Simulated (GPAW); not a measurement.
# Settings that the conductance of cyanobenzenedithiol between two Al chains needs, part 2 of 5

Aim: the cheapest settings that leave the conductance of cyanobenzenedithiol between two Al chains unchanged.

GPAW 26.7.0; GPAW LCAO, PAW setups; Landauer transmission from Green's functions with principal layers (ASE), zero bias.

So far, transmission at the Fermi level (one spin): step 2 (the reference run) 0.194; step 3 (k-points along the lead 2) 0.193; step 4 (k-points along the lead 4) 0.194; step 6 (k-points along the lead 30) 0.194. Also open channels of the lead at the Fermi level (one spin): 2 in steps 2, 3, 4 and 6.

## (8) Varying the grid spacing

The real-space grid carries density and potential; a coarse one breaks translation symmetry along the lead and scatters electrons that should pass.

This step: GPAW LCAO, PAW setups; Landauer transmission from Green's functions with principal layers (ASE), zero bias (GPAW 26.7.0).

The input, run.py:

```python
import json
import numpy as np
from ase import Atoms
from ase.transport.calculators import TransportCalculator
from gpaw import GPAW, FermiDirac
from gpaw.lcao.tools import get_lcao_hamiltonian
from scipy.linalg import eigh

# The junction with lead layers at both ends, along the third cell vector
device = Atoms(
    ['Al', 'Al', 'Al', 'Al', 'Al', 'Al', 'S', 'C', 'H', 'H', 'C', 'C', 'C', 'C', 'H', 'C', 'C', 'N', 'S', 'Al', 'Al', 'Al', 'Al', 'Al', 'Al'],
    positions=[
        [6.61859, 4.50000, 1.20000],
        [6.61859, 4.50000, 3.60000],
        [6.61859, 4.50000, 6.00000],
        [6.61859, 4.50000, 8.40000],
        [6.61859, 4.50000, 10.80000],
        [6.61859, 4.50000, 13.20000],
        [5.36935, 5.44673, 14.74373],
        [5.40274, 5.40575, 16.52058],
        [7.55512, 5.42900, 16.66332],
        [3.25000, 5.40956, 16.71489],
        [6.61528, 5.40545, 17.21366],
        [4.20563, 5.39742, 17.23603],
        [6.63575, 5.38463, 18.61900],
        [4.21875, 5.37581, 18.63392],
        [3.26868, 5.37180, 19.16635],
        [7.91099, 5.38503, 19.27497],
        [5.42992, 5.36224, 19.33922],
        [8.94621, 5.36707, 19.79908],
        [5.33056, 5.35292, 21.12550],
        [6.61859, 4.50000, 22.69187],
        [6.61859, 4.50000, 25.09187],
        [6.61859, 4.50000, 27.49187],
        [6.61859, 4.50000, 29.89187],
        [6.61859, 4.50000, 32.29187],
        [6.61859, 4.50000, 34.69187]],
    cell=[[13.23718, 0.0, 0.0], [0.0, 9.0, 0.0], [0.0, 0.0, 35.89187]],
    pbc=True)

# One principal layer of the lead: the first 4 atoms of the device
lead = Atoms(
    ['Al', 'Al', 'Al', 'Al'],
    positions=[
        [6.61859, 4.50000, 1.20000],
        [6.61859, 4.50000, 3.60000],
        [6.61859, 4.50000, 6.00000],
        [6.61859, 4.50000, 8.40000]],
    cell=[[13.23718, 0.0, 0.0], [0.0, 9.0, 0.0], [0.0, 0.0, 9.6]],
    pbc=True)

settings = dict(mode='lcao', basis='szp(dzp)', xc='LDA', h=0.3,
                occupations=FermiDirac(0.1), maxiter=250,
                mixer=dict(beta=0.1, nmaxold=8, weight=100.0),
                convergence=dict(density=0.0001))
energies = np.arange(-2, 2 + 1e-9, 0.05)
eta = 0.0001
n1, n2 = 1, 1
# k and -k transmit alike, so half of the mesh across the current serves
mesh = [(i, j) for i in range(n1) for j in range(n2) if (i, j) <= (-i % n1, -j % n2)]
weights = np.array([1 if (i, j) == (-i % n1, -j % n2) else 2 for i, j in mesh]) / (n1 * n2)

# [... helper functions left out ...]
fermi_lead = ground_state(lead, (1, 1, 12), 'lead.txt')
fermi_device = ground_state(device, (1, 1, 2), 'device.txt')
# [... loop over the mesh left out, but for ...]
        # Shift the lead onto the potential of the device's first layer
        shift = ((H[:, 0, 0] - H0[:, 0, 0]) / S0[0, 0]).real.mean()
# [...]
kT = 8.617333e-5 * 300
bias = [0.1, 0.2, 0.5, 1.0, 1.5, 2.0]
# [... integrals and printing left out ...]
```

The run is started by

```
$ OMP_NUM_THREADS=1 OPENBLAS_NUM_THREADS=1 python run.py
```

The log of the run:

```text
basis functions: device 210, principal layer 36
Fermi level: lead -4.0881 eV, device -3.9520 eV; lead shifted by -0.0009 eV
largest coupling past the next layer 1.42e-15 eV, largest misfit of the first layer 0.034 eV
  E-E_F (eV)   T (one spin)  channels
    -2.000    2.1181e-01    1.0000
    -1.950    6.4014e-02    1.0000
    -1.900    2.7951e-02    1.0000
    -1.850    1.4718e-02    1.0000
    -1.800    8.6154e-03    1.0000
    -1.750    5.3729e-03    1.0000
    -1.700    3.4770e-03    1.0000
    -1.650    2.2885e-03    1.0000
    -1.600    1.5024e-03    1.0000
    -1.550    9.5938e-04    1.0000
    -1.500    5.6986e-04    1.0000
    -1.450    2.8073e-04    1.0000
    -1.400    5.8953e-05    1.0000
    -1.350    4.7553e-11    0.0000
    -1.300    7.5026e-12    0.0000
    -1.250    2.4660e-12    0.0000
[...]
1.650    8.8333e-01    3.0000
     1.700    7.6332e-01    3.0000
     1.750    6.4118e-01    3.0000
     1.800    5.3249e-01    3.0000
     1.850    4.4228e-01    3.0000
     1.900    3.6993e-01    3.0000
     1.950    3.1280e-01    3.0000
     2.000    2.6791e-01    3.0000
conductance at 300 K: 0.19197 G0 a cell; thermopower -24.05 uV/K
current from the zero-bias T(E) at 0.1 V: 1.4868 uA
current from the zero-bias T(E) at 0.2 V: 2.9716 uA
current from the zero-bias T(E) at 0.5 V: 7.4757 uA
current from the zero-bias T(E) at 1.0 V: 13.977 uA
current from the zero-bias T(E) at 1.5 V: 18.672 uA
current from the zero-bias T(E) at 2.0 V: 21.022 uA
```

Run time: 53 s. Hardware: 1 thread of Arm Neoverse N1, shared host; peak memory 0.55 GiB.

This step gave:

- conductance: 0.1920 G₀
- thermopower: -24.05 μV/K
- largest coupling past the next principal layer: 1.42e-15 eV
- largest misfit of the first principal layer: 0.03354 eV
- shift that aligns the lead: -8.50e-4 eV
- transmission at the Fermi level (one spin): 0.1928

One spin. Transmission, zone mean against energy, zero at the Fermi level:

```csv
energy (eV),"transmission, zone mean"
-2.00,0.212
-1.85,0.0147
-1.70,0.00348
-1.60,0.00150
-1.45,2.8e-4
-1.30,7.5e-12
-1.15,0
-1.05,0
-0.90,0
-0.75,0
-0.60,0
-0.50,0
-0.35,0.00891
-0.20,0.0686
-0.05,0.161
0.00,0.193
0.05,0.223
0.20,0.322
0.30,0.371
0.35,0.364
0.50,0.238
0.60,0.190
0.75,0.374
0.90,0.0821
1.05,0.183
1.15,0.274
1.30,0.500
1.45,0.859
1.55,1.00
1.60,0.973
1.70,0.763
1.85,0.442
2.00,0.268
```

Crossings of the lead's bands, unfolded to its shortest repeat. The open channels, zone mean by energy, zero at the Fermi level:

```csv
energy (eV),"open channels, zone mean"
-2.000,1
-1.800,1
-1.600,1
-1.400,1
-1.200,0
-1.000,0
-0.800,0
-0.600,0
-0.400,0
-0.200,2
0.000,2
0.200,2
0.400,2
0.600,2
0.800,3
1.000,3
1.200,3
1.400,3
1.600,3
1.800,3
2.000,3
```

Not self-consistent under bias; the bias window is split evenly. Table of current through one cell, from the zero-bias transmission by bias:

```csv
bias (V),"current through one cell, from the zero-bias transmission (μA)"
0.100,1.49
0.200,2.97
0.500,7.48
1.000,14.0
1.500,18.7
2.000,21.0
```

The conductance, 0.192 G₀, lies 0.5 % below that of the base run.

## (9) Grid spacing: h = 0.26

run.py: that of step 8 with these lines changed.

```diff
@@ -51,3 +51,3 @@
 
-settings = dict(mode='lcao', basis='szp(dzp)', xc='LDA', h=0.3,
+settings = dict(mode='lcao', basis='szp(dzp)', xc='LDA', h=0.26,
                 occupations=FermiDirac(0.1), maxiter=250,
```

The log of the run:

```text
basis functions: device 210, principal layer 36
Fermi level: lead -4.0877 eV, device -3.9538 eV; lead shifted by -0.0015 eV
largest coupling past the next layer 1.29e-15 eV, largest misfit of the first layer 0.034 eV
  E-E_F (eV)   T (one spin)  channels
    -2.000    2.3031e-01    1.0000
    -1.950    6.7801e-02    1.0000
    -1.900    2.9213e-02    1.0000
    -1.850    1.5270e-02    1.0000
    -1.800    8.8967e-03    1.0000
    -1.750    5.5303e-03    1.0000
    -1.700    3.5699e-03    1.0000
    -1.650    2.3446e-03    1.0000
    -1.600    1.5361e-03    1.0000
    -1.550    9.7848e-04    1.0000
    -1.500    5.7912e-04    1.0000
    -1.450    2.8307e-04    1.0000
    -1.400    5.6226e-05    1.0000
    -1.350    4.6011e-11    0.0000
    -1.300    7.4585e-12    0.0000
    -1.250    2.4705e-12    0.0000
[...]
1.650    8.6510e-01    3.0000
     1.700    7.4283e-01    3.0000
     1.750    6.2210e-01    3.0000
     1.800    5.1641e-01    3.0000
     1.850    4.2948e-01    3.0000
     1.900    3.6012e-01    3.0000
     1.950    3.0551e-01    3.0000
     2.000    2.6270e-01    3.0000
conductance at 300 K: 0.19135 G0 a cell; thermopower -24.23 uV/K
current from the zero-bias T(E) at 0.1 V: 1.4822 uA
current from the zero-bias T(E) at 0.2 V: 2.9639 uA
current from the zero-bias T(E) at 0.5 V: 7.4781 uA
current from the zero-bias T(E) at 1.0 V: 14.028 uA
current from the zero-bias T(E) at 1.5 V: 18.665 uA
current from the zero-bias T(E) at 2.0 V: 21.397 uA
```

Wall time 83 s (1 thread); peak memory 0.85 GiB.

Numbers from this step:

| Item | Value |
| --- | --- |
| conductance | 0.1913 G₀ |
| thermopower | -24.23 μV/K |
| largest coupling past the next principal layer | 1.29e-15 eV |
| largest misfit of the first principal layer | 0.03380 eV |
| shift that aligns the lead | -0.001461 eV |
| transmission at the Fermi level (one spin) | 0.1920 |

One spin. Transmission, zone mean against energy, zero at the Fermi level:

```csv
energy (eV),"transmission, zone mean"
-2.00,0.230
-1.90,0.0292
-1.80,0.00890
-1.70,0.00357
-1.55,9.8e-4
-1.45,2.8e-4
-1.35,4.6e-11
-1.25,2.5e-12
-1.15,0
-1.05,0
-0.90,0
-0.80,0
-0.70,0
-0.60,0
-0.50,0
-0.40,8.9e-11
-0.25,0.0456
-0.15,0.0963
-0.05,0.160
0.00,0.192
0.05,0.223
0.15,0.288
0.25,0.356
0.30,0.375
0.40,0.334
0.50,0.238
0.60,0.183
0.70,0.291
0.75,0.433
0.80,0.180
0.90,0.0728
1.05,0.182
1.15,0.278
1.25,0.418
1.35,0.626
1.45,0.877
1.55,1.00
1.70,0.743
1.80,0.516
1.90,0.360
2.00,0.263
```

Crossings of the lead's bands, unfolded to its shortest repeat. Open channels, zone mean against energy, zero at the Fermi level:

```csv
energy (eV),"open channels, zone mean"
-2.000,1
-1.800,1
-1.600,1
-1.400,1
-1.200,0
-1.000,0
-0.800,0
-0.600,0
-0.400,0
-0.200,2
0.000,2
0.200,2
0.400,2
0.600,2
0.800,3
1.000,3
1.200,3
1.400,3
1.600,3
1.800,3
2.000,3
```

Not self-consistent under bias; the bias window is split evenly. Table of current through one cell, from the zero-bias transmission by bias:

```csv
bias (V),"current through one cell, from the zero-bias transmission (μA)"
0.100,1.48
0.200,2.96
0.500,7.48
1.000,14.0
1.500,18.7
2.000,21.4
```

The conductance, 0.191 G₀, lies 0.8 % below that of the base run.

## (10) Grid spacing: h = 0.22

run.py: that of step 9 with these lines changed.

```diff
@@ -51,3 +51,3 @@
 
-settings = dict(mode='lcao', basis='szp(dzp)', xc='LDA', h=0.26,
+settings = dict(mode='lcao', basis='szp(dzp)', xc='LDA', h=0.22,
                 occupations=FermiDirac(0.1), maxiter=250,
```

The log of the run:

```text
basis functions: device 210, principal layer 36
Fermi level: lead -4.0878 eV, device -3.9558 eV; lead shifted by -0.0012 eV
largest coupling past the next layer 1.79e-15 eV, largest misfit of the first layer 0.034 eV
  E-E_F (eV)   T (one spin)  channels
    -2.000    2.3396e-01    1.0000
    -1.950    6.8358e-02    1.0000
    -1.900    2.9345e-02    1.0000
[...]
1.950    3.0143e-01    3.0000
     2.000    2.5917e-01    3.0000
conductance at 300 K: 0.1919 G0 a cell; thermopower -24.35 uV/K
current from the zero-bias T(E) at 0.1 V: 1.4865 uA
current from the zero-bias T(E) at 0.2 V: 2.9724 uA
current from the zero-bias T(E) at 0.5 V: 7.5024 uA
current from the zero-bias T(E) at 1.0 V: 14.084 uA
current from the zero-bias T(E) at 1.5 V: 18.817 uA
current from the zero-bias T(E) at 2.0 V: 21.36 uA
```

It took 2.1 min on 1 thread; peak memory 1.2 GiB.

One spin. Table of transmission, zone mean by energy, zero at the Fermi level:

```csv
energy (eV),"transmission, zone mean"
-2.000,0.234
-1.800,0.00891
-1.600,0.00154
-1.400,6.0e-5
-1.200,1.1e-12
-1.000,0
-0.800,0
-0.600,0
-0.400,8.8e-11
-0.200,0.0680
0.000,0.193
0.200,0.325
0.300,0.377
0.400,0.335
0.600,0.187
0.750,0.435
0.800,0.112
1.000,0.145
1.200,0.342
1.400,0.756
1.550,1.00
1.600,0.959
1.800,0.510
2.000,0.259
```

The conductance, 0.192 G₀, lies 0.5 % below that of the base run.

## (11) Varying the grid spacing

run.py: that of step 10 with these lines changed.

```diff
@@ -51,3 +51,3 @@
 
-settings = dict(mode='lcao', basis='szp(dzp)', xc='LDA', h=0.22,
+settings = dict(mode='lcao', basis='szp(dzp)', xc='LDA', h=0.16,
                 occupations=FermiDirac(0.1), maxiter=250,
```

The log of the run:

```text
basis functions: device 210, principal layer 36
Fermi level: lead -4.0877 eV, device -3.9571 eV; lead shifted by -0.0008 eV
largest coupling past the next layer 1.42e-15 eV, largest misfit of the first layer 0.034 eV
  E-E_F (eV)   T (one spin)  channels
    -2.000    2.2913e-01    1.0000
    -1.950    6.7326e-02    1.0000
    -1.900    2.8994e-02    1.0000
[...]
1.950    2.9394e-01    3.0000
     2.000    2.5326e-01    3.0000
conductance at 300 K: 0.19294 G0 a cell; thermopower -24.47 uV/K
current from the zero-bias T(E) at 0.1 V: 1.4946 uA
current from the zero-bias T(E) at 0.2 V: 2.989 uA
current from the zero-bias T(E) at 0.5 V: 7.5505 uA
current from the zero-bias T(E) at 1.0 V: 14.181 uA
current from the zero-bias T(E) at 1.5 V: 18.97 uA
current from the zero-bias T(E) at 2.0 V: 21.435 uA
```

It took 4.7 min on 1 thread; peak memory 3 GiB.

The conductance equals that of the base run to 0.2 %.

## (12) Grid spacing: h = 0.14

run.py: that of step 11 with these lines changed.

```diff
@@ -51,3 +51,3 @@
 
-settings = dict(mode='lcao', basis='szp(dzp)', xc='LDA', h=0.16,
+settings = dict(mode='lcao', basis='szp(dzp)', xc='LDA', h=0.14,
                 occupations=FermiDirac(0.1), maxiter=250,
```

The log of the run:

```text
basis functions: device 210, principal layer 36
Fermi level: lead -4.0877 eV, device -3.9573 eV; lead shifted by -0.0008 eV
largest coupling past the next layer 1.40e-15 eV, largest misfit of the first layer 0.034 eV
  E-E_F (eV)   T (one spin)  channels
    -2.000    2.2809e-01    1.0000
    -1.950    6.7127e-02    1.0000
    -1.900    2.8933e-02    1.0000
[...]
1.950    2.9292e-01    3.0000
     2.000    2.5242e-01    3.0000
conductance at 300 K: 0.19296 G0 a cell; thermopower -24.47 uV/K
current from the zero-bias T(E) at 0.1 V: 1.4948 uA
current from the zero-bias T(E) at 0.2 V: 2.9897 uA
current from the zero-bias T(E) at 0.5 V: 7.5546 uA
current from the zero-bias T(E) at 1.0 V: 14.187 uA
current from the zero-bias T(E) at 1.5 V: 18.981 uA
current from the zero-bias T(E) at 2.0 V: 21.434 uA
```

Wall time 6.7 min (1 thread); peak memory 4.3 GiB.

One spin. The transmission, zone mean by energy, zero at the Fermi level:

```csv
energy (eV),"transmission, zone mean"
-2.000,0.228
-1.800,0.00882
-1.600,0.00153
-1.400,6.0e-5
-1.200,1.1e-12
-1.000,0
-0.800,0
-0.600,0
-0.400,8.5e-11
-0.200,0.0683
0.000,0.194
0.200,0.328
0.300,0.380
0.400,0.338
0.600,0.191
0.750,0.410
0.800,0.0798
1.000,0.150
1.200,0.352
1.400,0.775
1.550,1.00
1.600,0.946
1.800,0.494
2.000,0.252
```

The conductance equals that of the base run to 0.2 %.

## (13) Convergence in the grid spacing

The runs and the base run on one axis.

This step: convergence of the conductance (GPAW 26.7.0).

Table of conductance by grid spacing:

```csv
grid spacing (Å),conductance (G₀)
0.1400,0.193
0.1600,0.193
0.1800,0.193
0.2200,0.192
0.2600,0.191
0.3000,0.192
```

(Part 2 of 5 ends here.)

[Logs are printed without paths, hosts, clocks, repeated set-up lines and the standing remarks that a program may print on its own settings, such as how far it seeks lower states.]

[Hosts, paths, dates, database ids (printed as entryN), source tags and the programs' standing remarks are cut or masked in the printed files.]
